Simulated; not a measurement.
# La on Al(110): change of the work function, part 2 of 5

Wanted: Δφ(θ) for La/Al(110), starting from the hollow site.

Plane-wave DFT, PBE, built-in PAW (the session's first sound run).

So far, work function, upper face (eV): step 2 (the clean slab) 3.99.

## 3. Adsorbate added, k-mesh 3×4×1, coverage 0.111 ML

System of this step: La/Al(110). The cell holds 46 atoms: 45 Al and 1 La. Its edges and angles: a = 12.150 Å, b = 8.591 Å, c = 26.024 Å, α = 90.0°, β = 90.0°, γ = 90.0°. Vacuum lies along c.

The clean slab as it ended is repeated in the plane and the adsorbate is set on one face; the cell's size fixes the coverage, and the k-mesh shrinks with it to keep the sampling density about even. Adsorbate and upper layers relax, since the dipole depends on the height.

File input.yaml:

```yaml
crystal:
  lattice:
    - [12.15, 0.0, 0.0]
    - [0.0, 8.5913473914, 0.0]
    - [0.0, 0.0, 26.0241839411]
  atoms:
    - { symbol: Al, position: [0.0, 0.0, 0.3458321698] }
    - { symbol: Al, position: [0.1666666667, 0.1666666667, 0.4008537311] }
    - { symbol: Al, position: [0.0, 0.0, 0.4547506225] }
    - { symbol: Al, position: [0.1666666667, 0.1666666667, 0.5114680888] }
    - { symbol: Al, position: [0.0, 0.0, 0.5623454634] }
    - { symbol: Al, position: [0.0, 0.3333333333, 0.3458321698] }
    - { symbol: Al, position: [0.1666666667, 0.5, 0.4008537311] }
    - { symbol: Al, position: [0.0, 0.3333333333, 0.4547506225] }
    - { symbol: Al, position: [0.1666666667, 0.5, 0.5114680888] }
    - { symbol: Al, position: [0.0, 0.3333333333, 0.5623454634] }
    - { symbol: Al, position: [0.0, 0.6666666667, 0.3458321698] }
    - { symbol: Al, position: [0.1666666667, 0.8333333333, 0.4008537311] }
    - { symbol: Al, position: [0.0, 0.6666666667, 0.4547506225] }
    - { symbol: Al, position: [0.1666666667, 0.8333333333, 0.5114680888] }
    - { symbol: Al, position: [0.0, 0.6666666667, 0.5623454634] }
    - { symbol: Al, position: [0.3333333333, 0.0, 0.3458321698] }
    - { symbol: Al, position: [0.5, 0.1666666667, 0.4008537311] }
    - { symbol: Al, position: [0.3333333333, 0.0, 0.4547506225] }
    - { symbol: Al, position: [0.5, 0.1666666667, 0.5114680888] }
    - { symbol: Al, position: [0.3333333333, 0.0, 0.5623454634] }
    - { symbol: Al, position: [0.3333333333, 0.3333333333, 0.3458321698] }
    - { symbol: Al, position: [0.5, 0.5, 0.4008537311] }
    - { symbol: Al, position: [0.3333333333, 0.3333333333, 0.4547506225] }
    - { symbol: Al, position: [0.5, 0.5, 0.5114680888] }
    - { symbol: Al, position: [0.3333333333, 0.3333333333, 0.5623454634] }
    - { symbol: Al, position: [0.3333333333, 0.6666666667, 0.3458321698] }
    - { symbol: Al, position: [0.5, 0.8333333333, 0.4008537311] }
    - { symbol: Al, position: [0.3333333333, 0.6666666667, 0.4547506225] }
    - { symbol: Al, position: [0.5, 0.8333333333, 0.5114680888] }
    - { symbol: Al, position: [0.3333333333, 0.6666666667, 0.5623454634] }
    - { symbol: Al, position: [0.6666666667, 0.0, 0.3458321698] }
    - { symbol: Al, position: [0.8333333333, 0.1666666667, 0.4008537311] }
    - { symbol: Al, position: [0.6666666667, 0.0, 0.4547506225] }
    - { symbol: Al, position: [0.8333333333, 0.1666666667, 0.5114680888] }
    - { symbol: Al, position: [0.6666666667, 0.0, 0.5623454634] }
    - { symbol: Al, position: [0.6666666667, 0.3333333333, 0.3458321698] }
    - { symbol: Al, position: [0.8333333333, 0.5, 0.4008537311] }
    - { symbol: Al, position: [0.6666666667, 0.3333333333, 0.4547506225] }
    - { symbol: Al, position: [0.8333333333, 0.5, 0.5114680888] }
    - { symbol: Al, position: [0.6666666667, 0.3333333333, 0.5623454634] }
    - { symbol: Al, position: [0.6666666667, 0.6666666667, 0.3458321698] }
    - { symbol: Al, position: [0.8333333333, 0.8333333333, 0.4008537311] }
    - { symbol: Al, position: [0.6666666667, 0.6666666667, 0.4547506225] }
    - { symbol: Al, position: [0.8333333333, 0.8333333333, 0.5114680888] }
    - { symbol: Al, position: [0.6666666667, 0.6666666667, 0.5623454634] }
    - { symbol: La, position: [0.1666666667, 0.1666666667, 0.6541678302] }
kpoints:
  mp_grid: { grid: [3, 4, 1] }
hamiltonian:
  xc: pbe
scf:
  occupations: { method: fermi_dirac, width: 0.1 }
  convergence: { dr2_threshold: 1.0e-08 }
efield:
  axis: 3
  dipole_correction: true
  ramp_position: 0.97
  ramp_width: 0.06
relax:
  f_tol: 0.02
  max_steps: 60
  constraints:
    - { sites: [0, 1, 5, 6, 10, 11, 15, 16, 20, 21, 25, 26, 30, 31, 35, 36, 40, 41] }
output:
  bader: true
  write_potential: true
  write_density: true
  volumetric_format: npy
```

Started as:

```sh
$ dft run input.yaml --threads 4 --pin off --max-ram 6144MiB --backend cpu --events-out ev --progress --plain --runs-dir out
```

Numbers of over 12 decimals in the logs are rounded to 6 here.

The program printed:

```text
[...]
Crystal: 46 atoms, lattice volume = 2716.531 Å³
Basis set: ecut = 420 eV, 53107 PW (Γ), exchange–correlation on 180×120×360 points (8 copies of the dense FFT grid, shifted against one another)
Bands: 119, of which v1, the nominal top of the filled ones, is band 73 counted from 1 (72 counted from 0)
Symmetry: 4 space group operations
[...]
k-points: 6 of 12
[...]
SCF iter   1: F=—  HF=-30425.011556 eV  |F-HF|=—  |Δ(HF+E_count)|=         —  Δρ=1.40e-3  dr2=1.94e-1  ethr=1.77e-3  p=0.704 e·Å  D=4.69e-2 V/Å  ΔV_dip=-1.22 eV  dr2_dipole=9.42e-3  V_vac-E_F(+/−)=2.75/3.97 eV  ⟨swp⟩=14.7  Hψ=4853  notcnv=0  defer=1
[...]
SCF iter  11: F=-30425.011687 eV  HF=-30425.011687 eV  |F-HF|=9.17e-10  |Δ(HF+E_count)|=   1.20e-8  Δρ=1.34e-7  dr2=1.40e-9  ethr=6.85e-12  p=0.736 e·Å  D=4.90e-2 V/Å  ΔV_dip=-1.28 eV  dr2_dipole=9.16e-11  V_vac-E_F(+/−)=2.69/3.97 eV  ⟨swp⟩=11.2  Hψ=4874  notcnv=0
SCF 1 converged in 11 iterations: F = -30425.011687 eV  dr2 = 1.40e-9
[...]
relax step   1: F+E_penalty+E_count = -30425.01168691 eV  Δ(F+E_penalty+E_count) = +0.000e0 eV  max|allowed force component| = 2.317e0 eV/Å  Δτ_max = 0.0000 Å  (11 SCF iters, accepted)
[...]
SCF iter   9: F=-30425.499377 eV  HF=-30425.499377 eV  |F-HF|=6.85e-9  |Δ(HF+E_count)|=   5.02e-8  Δρ=1.89e-7  dr2=3.54e-9  ethr=2.62e-12  p=0.731 e·Å  D=4.87e-2 V/Å  ΔV_dip=-1.27 eV  dr2_dipole=3.99e-10  V_vac-E_F(+/−)=2.69/3.96 eV  ⟨swp⟩=11.8  Hψ=5085  notcnv=0
SCF 2 converged in 9 iterations: F = -30425.499377 eV  dr2 = 3.54e-9
relax step   2: F+E_penalty+E_count = -30425.49937663 eV  Δ(F+E_penalty+E_count) = -4.877e-1 eV  max|allowed force component| = 1.925e0 eV/Å  Δτ_max = 0.2000 Å  (9 SCF iters, accepted)
SCF iter   1: F=—  HF=-30425.865066 eV  |F-HF|=—  |Δ(HF+E_count)|=         —  Δρ=1.61e-3  dr2=4.34e-1  ethr=2.44e-3  p=0.731 e·Å  D=4.87e-2 V/Å  ΔV_dip=-1.27 eV  dr2_dipole=5.87e-2  V_vac-E_F(+/−)=2.71/3.97 eV  ⟨swp⟩=3.8  Hψ=1444  notcnv=0
[...]
SCF iter   9: F=-30425.835011 eV  HF=-30425.835011 eV  |F-HF|=3.02e-9  |Δ(HF+E_count)|=   2.74e-8  Δρ=1.81e-7  dr2=2.08e-9  ethr=6.85e-12  p=0.696 e·Å  D=4.63e-2 V/Å  ΔV_dip=-1.21 eV  dr2_dipole=7.04e-11  V_vac-E_F(+/−)=2.75/3.95 eV  ⟨swp⟩=11.3  Hψ=4885  notcnv=0
SCF 3 converged in 9 iterations: F = -30425.835011 eV  dr2 = 2.08e-9
relax step   3: F+E_penalty+E_count = -30425.83501111 eV  Δ(F+E_penalty+E_count) = -3.356e-1 eV  max|allowed force component| = 1.124e0 eV/Å  Δτ_max = 0.1979 Å  (9 SCF iters, accepted)
[...]
relax step   4: F+E_penalty+E_count = -30425.98726109 eV  Δ(F+E_penalty+E_count) = -1.522e-1 eV  max|allowed force component| = 1.552e-1 eV/Å  Δτ_max = 0.1948 Å  (8 SCF iters, accepted)
[...]
relax step   5: F+E_penalty+E_count = -30426.00257122 eV  Δ(F+E_penalty+E_count) = -1.531e-2 eV  max|allowed force component| = 4.307e-1 eV/Å  Δτ_max = 0.1949 Å  (8 SCF iters, accepted)
[...]
relax step   6: F+E_penalty+E_count = -30426.03642413 eV  Δ(F+E_penalty+E_count) = -3.385e-2 eV  max|allowed force component| = 4.828e-2 eV/Å  Δτ_max = 0.0926 Å  (8 SCF iters, accepted)
SCF iter   1: F=—  HF=-30426.035484 eV  |F-HF|=—  |Δ(HF+E_count)|=         —  Δρ=1.21e-4  dr2=1.01e-3  ethr=2.32e-5  p=0.629 e·Å  D=4.19e-2 V/Å  ΔV_dip=-1.09 eV  dr2_dipole=2.18e-5  V_vac-E_F(+/−)=2.87/3.96 eV  ⟨swp⟩=3.0  Hψ=1419  notcnv=0
[...]
SCF iter   7: F=-30426.036781 eV  HF=-30426.036781 eV  |F-HF|=9.16e-9  |Δ(HF+E_count)|=   1.97e-8  Δρ=1.28e-7  dr2=5.54e-10  ethr=6.85e-12  p=0.631 e·Å  D=4.21e-2 V/Å  ΔV_dip=-1.09 eV  dr2_dipole=1.18e-11  V_vac-E_F(+/−)=2.86/3.96 eV  ⟨swp⟩=9.5  Hψ=4178  notcnv=0
SCF 7 converged in 7 iterations: F = -30426.036781 eV  dr2 = 5.54e-10
relax step   7: F+E_penalty+E_count = -30426.03678107 eV  Δ(F+E_penalty+E_count) = -3.569e-4 eV  max|allowed force component| = 1.576e-2 eV/Å  Δτ_max = 0.0128 Å  (7 SCF iters, accepted)
NSCF: frozen V_eff on 6 k-points
[...]
SCF converged after 7 iterations
Free energy (F): -30426.036781 eV
[...]
Internal energy: -30425.378738 eV  (E = F + TS)
E sigma→0 (E₀):  -30425.707760 eV
Entropy (-TS):   -0.658043 eV (-14.305 meV/atom)
Fermi energy:    -0.066342 eV
Dipole field:    D = 0.042056 V/Å  (p = 0.631362 e·Å, saw-weighted, corrected)
Work function:   Φ+ = 2.8619 eV   Φ− = 3.9563 eV
[...]
--- Forces (eV/Å), atoms counted from 1 ---
  atom   1  Al     0.00023784     0.04861522     0.19472124
  atom   2  Al     0.00000000     0.00000000    -0.19817331
  atom   3  Al     0.00015722    -0.00110093    -0.00027139
  atom   4  Al     0.00000000     0.00000000     0.00967051
  atom   5  Al     0.00022351     0.00142221     0.00010897
  atom   6  Al     0.00023784    -0.04861522     0.19472124
  atom   7  Al     0.00000000     0.06077050    -0.19385588
  atom   8  Al     0.00015722     0.00110093    -0.00027139
  atom   9  Al     0.00000000    -0.00075401     0.00192012
  atom  10  Al     0.00022351    -0.00142221     0.00010897
  atom  11  Al     0.00278209     0.00000000     0.23342513
  atom  12  Al     0.00000000    -0.06077050    -0.19385588
  atom  13  Al     0.00078027     0.00000000     0.00054198
  atom  14  Al     0.00000000     0.00075401     0.00192012
  atom  15  Al    -0.00042587     0.00000000    -0.00018256
  atom  16  Al    -0.00023784     0.04861522     0.19472124
  atom  17  Al    -0.05847057     0.00000000    -0.21274887
  atom  18  Al    -0.00015722    -0.00110093    -0.00027139
  atom  19  Al     0.00140086     0.00000000    -0.00158048
  atom  20  Al    -0.00022351     0.00142221     0.00010897
  atom  21  Al    -0.00023784    -0.04861522     0.19472124
  atom  22  Al    -0.03556639    -0.01082093    -0.21827052
  atom  23  Al    -0.00015722     0.00110093    -0.00027139
  atom  24  Al     0.00030892     0.00062213    -0.00003204
  atom  25  Al    -0.00022351    -0.00142221     0.00010897
  atom  26  Al    -0.00278209     0.00000000     0.23342513
  atom  27  Al    -0.03556639     0.01082093    -0.21827052
  atom  28  Al    -0.00078027     0.00000000     0.00054198
  atom  29  Al     0.00030892    -0.00062213    -0.00003204
  atom  30  Al     0.00042587     0.00000000    -0.00018256
  atom  31  Al     0.00000000    -0.04412087     0.22115650
  atom  32  Al     0.05847057     0.00000000    -0.21274887
  atom  33  Al     0.00000000    -0.00029665     0.00074407
  atom  34  Al    -0.00140086     0.00000000    -0.00158048
  atom  35  Al     0.00000000     0.00069401    -0.00001445
  atom  36  Al     0.00000000     0.04412087     0.22115650
  atom  37  Al     0.03556639    -0.01082093    -0.21827052
  atom  38  Al     0.00000000     0.00029665     0.00074407
  atom  39  Al    -0.00030892     0.00062213    -0.00003204
  atom  40  Al     0.00000000    -0.00069401    -0.00001445
  atom  41  Al     0.00000000     0.00000000     0.20048775
  atom  42  Al     0.03556639     0.01082093    -0.21827052
  atom  43  Al     0.00000000     0.00000000    -0.00016998
  atom  44  Al    -0.00030892    -0.00062213    -0.00003204
  atom  45  Al     0.00000000     0.00000000     0.00012722
  atom  46  La     0.00000000     0.00000000    -0.01576145
  max |Σ_I F_I| component: 1.69e-5 eV/Å
--- Band table (eV; the first three rows and the last of 6) ---
  k-point 0: bands = [... 69 lower, -0.5948, -0.5846, -0.5796, -0.3033, -0.1405, -0.1284, -0.0261, 0.1775, ... 42 higher]
  k-point 1: bands = [... 69 lower, -0.2747, -0.0381, -0.0033, 0.0239, 0.0334, 0.0364, 0.1461, 0.2615, ... 42 higher]
  k-point 2: bands = [... 69 lower, -0.5286, -0.4911, -0.4261, -0.3615, -0.3265, 0.2616, 0.3141, 0.4912, ... 42 higher]
  k-point 5: bands = [... 69 lower, -0.3455, 0.1467, 0.2747, 0.2972, 0.3798, 0.3937, 0.4412, 0.4903, ... 42 higher]
--- Relaxed structure (7 steps of the walk, 7 accepted, 0 SCFs on fresh bases) ---
  F+E_penalty+E_count = -30426.03678107 eV   max|allowed force component| = 1.576e-2 eV/Å
  atoms:
    - { symbol: Al, position: [1.666665959832375e-11, 1.666665959832375e-11, 0.3458321698] }
    - { symbol: Al, position: [0.166667, 0.166667, 0.4008537311] }
    - { symbol: Al, position: [1.715953253494843e-5, -0.000446753, 0.453946] }
    - { symbol: Al, position: [0.166667, 0.166667, 0.508686] }
    - { symbol: Al, position: [-0.00550947, -0.00586652, 0.561048] }
    - { symbol: Al, position: [1.666665959832375e-11, 0.333333, 0.3458321698] }
    - { symbol: Al, position: [0.166667, 0.500000, 0.4008537311] }
    - { symbol: Al, position: [1.715953253494843e-5, 0.333780, 0.453946] }
    - { symbol: Al, position: [0.166667, 0.500897, 0.511328] }
    - { symbol: Al, position: [-0.00550947, 0.339200, 0.561048] }
    - { symbol: Al, position: [1.666665959832375e-11, 0.666667, 0.3458321698] }
    - { symbol: Al, position: [0.166667, 0.833333, 0.4008537311] }
    - { symbol: Al, position: [0.000787678, 0.666667, 0.453574] }
    - { symbol: Al, position: [0.166667, 0.832437, 0.511328] }
    - { symbol: Al, position: [-0.00216278, 0.666667, 0.560284] }
    - { symbol: Al, position: [0.333333, 1.666665959832375e-11, 0.3458321698] }
    - { symbol: Al, position: [0.500000, 0.166667, 0.4008537311] }
    - { symbol: Al, position: [0.333316, -0.000446753, 0.453946] }
    - { symbol: Al, position: [0.500250, 0.166667, 0.509623] }
    - { symbol: Al, position: [0.338843, -0.00586652, 0.561048] }
    - { symbol: Al, position: [0.333333, 0.333333, 0.3458321698] }
    - { symbol: Al, position: [0.500000, 0.500000, 0.4008537311] }
    - { symbol: Al, position: [0.333316, 0.333780, 0.453946] }
    - { symbol: Al, position: [0.499979, 0.501688, 0.509568] }
    - { symbol: Al, position: [0.338843, 0.339200, 0.561048] }
    - { symbol: Al, position: [0.333333, 0.666667, 0.3458321698] }
    - { symbol: Al, position: [0.500000, 0.833333, 0.4008537311] }
    - { symbol: Al, position: [0.332546, 0.666667, 0.453574] }
    - { symbol: Al, position: [0.499979, 0.831645, 0.509568] }
    - { symbol: Al, position: [0.335496, 0.666667, 0.560284] }
    - { symbol: Al, position: [0.666667, 1.666665959832375e-11, 0.3458321698] }
    - { symbol: Al, position: [0.833333, 0.166667, 0.4008537311] }
    - { symbol: Al, position: [0.666667, -0.00115631, 0.453999] }
    - { symbol: Al, position: [0.833084, 0.166667, 0.509623] }
    - { symbol: Al, position: [0.666667, -0.000117116, 0.560190] }
    - { symbol: Al, position: [0.666667, 0.333333, 0.3458321698] }
    - { symbol: Al, position: [0.833333, 0.500000, 0.4008537311] }
    - { symbol: Al, position: [0.666667, 0.334490, 0.453999] }
    - { symbol: Al, position: [0.833354, 0.501688, 0.509568] }
    - { symbol: Al, position: [0.666667, 0.333450, 0.560190] }
    - { symbol: Al, position: [0.666667, 0.666667, 0.3458321698] }
    - { symbol: Al, position: [0.833333, 0.833333, 0.4008537311] }
    - { symbol: Al, position: [0.666667, 0.666667, 0.453410] }
    - { symbol: Al, position: [0.833354, 0.831645, 0.509568] }
    - { symbol: Al, position: [0.666667, 0.666667, 0.559971] }
    - { symbol: La, position: [0.166667, 0.166667, 0.626216] }
--- Bader charges: 46 sites ---
  site symbol  charge [e]  shift [e]
     0     Al      0.0550     0.0001
     1     Al      0.0078     0.0000
     2     Al     -0.0926     0.0005
     3     Al     -0.0474     0.0000
     4     Al     -0.1009     0.0007
     5     Al      0.0550     0.0001
     6     Al     -0.0328     0.0000
     7     Al     -0.0927     0.0005
     8     Al      0.0139     0.0001
     9     Al     -0.1009     0.0007
    10     Al      0.0535     0.0001
    11     Al     -0.0328     0.0000
    12     Al     -0.0737     0.0004
    13     Al      0.0139     0.0001
    14     Al     -0.0634     0.0002
    15     Al      0.0549     0.0001
    16     Al     -0.0464     0.0000
    17     Al     -0.0926     0.0005
    18     Al     -0.0026     0.0001
    19     Al     -0.1009     0.0007
    20     Al      0.0550     0.0001
    21     Al     -0.0328     0.0000
    22     Al     -0.0926     0.0005
    23     Al      0.0238     0.0001
    24     Al     -0.1009     0.0007
    25     Al      0.0535     0.0001
    26     Al     -0.0328     0.0000
    27     Al     -0.0737     0.0004
    28     Al      0.0238     0.0001
    29     Al     -0.0634     0.0002
    30     Al      0.0645     0.0002
    31     Al     -0.0464     0.0000
    32     Al     -0.0663     0.0005
    33     Al     -0.0026     0.0001
    34     Al     -0.0016     0.0003
    35     Al      0.0645     0.0002
    36     Al     -0.0328     0.0000
    37     Al     -0.0663     0.0005
    38     Al      0.0238     0.0001
    39     Al     -0.0015     0.0003
    40     Al      0.0617     0.0001
    41     Al     -0.0328     0.0000
    42     Al     -0.0600     0.0003
    43     Al      0.0238     0.0001
    44     Al     -0.0158     0.0002
    45     La      0.9537     0.0000
  estimated error of the sums over rays = 5.0e-4 e
```

Run time: 10 min. Hardware: 4 threads of Arm Neoverse V1, shared host; peak memory 5 GiB; 40 min of CPU time.

Step by step:

```tsv
step	energy less that of the first step (eV)	largest force component (eV/Å)
1	0.0000	2.3166
2	-0.4877	1.9248
3	-0.8233	1.1241
4	-0.9756	0.1552
5	-0.9909	0.4307
6	-1.0247	0.0483
7	-1.0251	0.0158
```

Forces are held to the 4 operations that the run works with; a distortion that breaks them can't arise in this run.

The atoms that moved most (Å):

```tsv
atom	dx	dy	dz	length
La46	0.000	0.000	-0.727	0.727
Al5	-0.067	-0.050	-0.034	0.090
Al10	-0.067	0.050	-0.034	0.090
Al20	0.067	-0.050	-0.034	0.090
Al25	0.067	0.050	-0.034	0.090
Al4	0.000	0.000	-0.072	0.072
Al45	0.000	0.000	-0.062	0.062
Al15	-0.026	0.000	-0.054	0.060
```

Numbers from this step:

```
energy at zero smearing        : -30425.7078 eV
work function, upper face      : 2.862 eV
work function, lower face      : 3.956 eV
dipole along the normal        : 0.6314 e·Å
step between the vacuum levels : -1.094 eV
```

Running mean over 1.432 Å of the planar mean; the ramp of the sawtooth is left out. Electron's electrostatic potential energy less the Fermi level against z:

z (Å), electron's electrostatic potential energy less the Fermi level (eV) and a bar from the least value:
```
      3.5       3.96 ##############################
      4.0       3.96 ##############################
      4.5       3.96 ##############################
      5.0       3.95 ##############################
      5.5       3.95 ##############################
      6.0       3.92 ##############################
      6.5       3.84 ##############################
      7.0       3.56 #############################
      7.5       2.68 ##########################
      8.0       0.67 ###################
      8.5      -1.65 ###########
      9.0      -3.60 #####
      9.5      -4.42 ##
     10.0      -4.63 #
     10.5      -4.78 #
     11.0      -4.86 
     11.5      -4.84 
     12.0      -4.66 #
     12.5      -4.58 #
     13.0      -4.69 #
     13.5      -4.97 
     14.0      -4.92 
     14.5      -4.26 ##
     15.0      -2.50 ########
     15.5      -0.73 ##############
     16.0       0.77 ###################
     16.5       1.53 ######################
     17.0       2.04 ########################
     17.5       2.48 #########################
     18.0       2.74 ##########################
     18.5       2.82 ##########################
     19.0       2.85 ##########################
     19.5       2.86 ##########################
     20.0       2.86 ##########################
     20.5       2.86 ##########################
     21.0       2.86 ##########################
     21.5       2.86 ##########################
     22.0       2.86 ##########################
     22.5       2.86 ##########################
```

The relaxation took 7 steps and lowered the energy by 1.0 eV; the largest force on the free atoms ends at 0.016 eV/Å.

The covered face has 2.86 eV, -1.13 eV against the clean one; the bare back face has moved by -0.04 eV, a measure of how thin the slab is.

[end of part 2 of 5]

[Logs are printed without paths, hosts, clocks, repeated set-up lines and the standing remarks that a program may print on its own settings, such as how far it seeks lower states.]

[Hosts, paths, dates, database ids (printed as entryN), source tags and the programs' standing remarks are cut or masked in the printed files.]

[Maps of the electrostatic potential energy from the program leave out the sawtooth potential of an applied field or a dipole correction, so their vacuum need not be flat; planar profiles and work functions include it.]
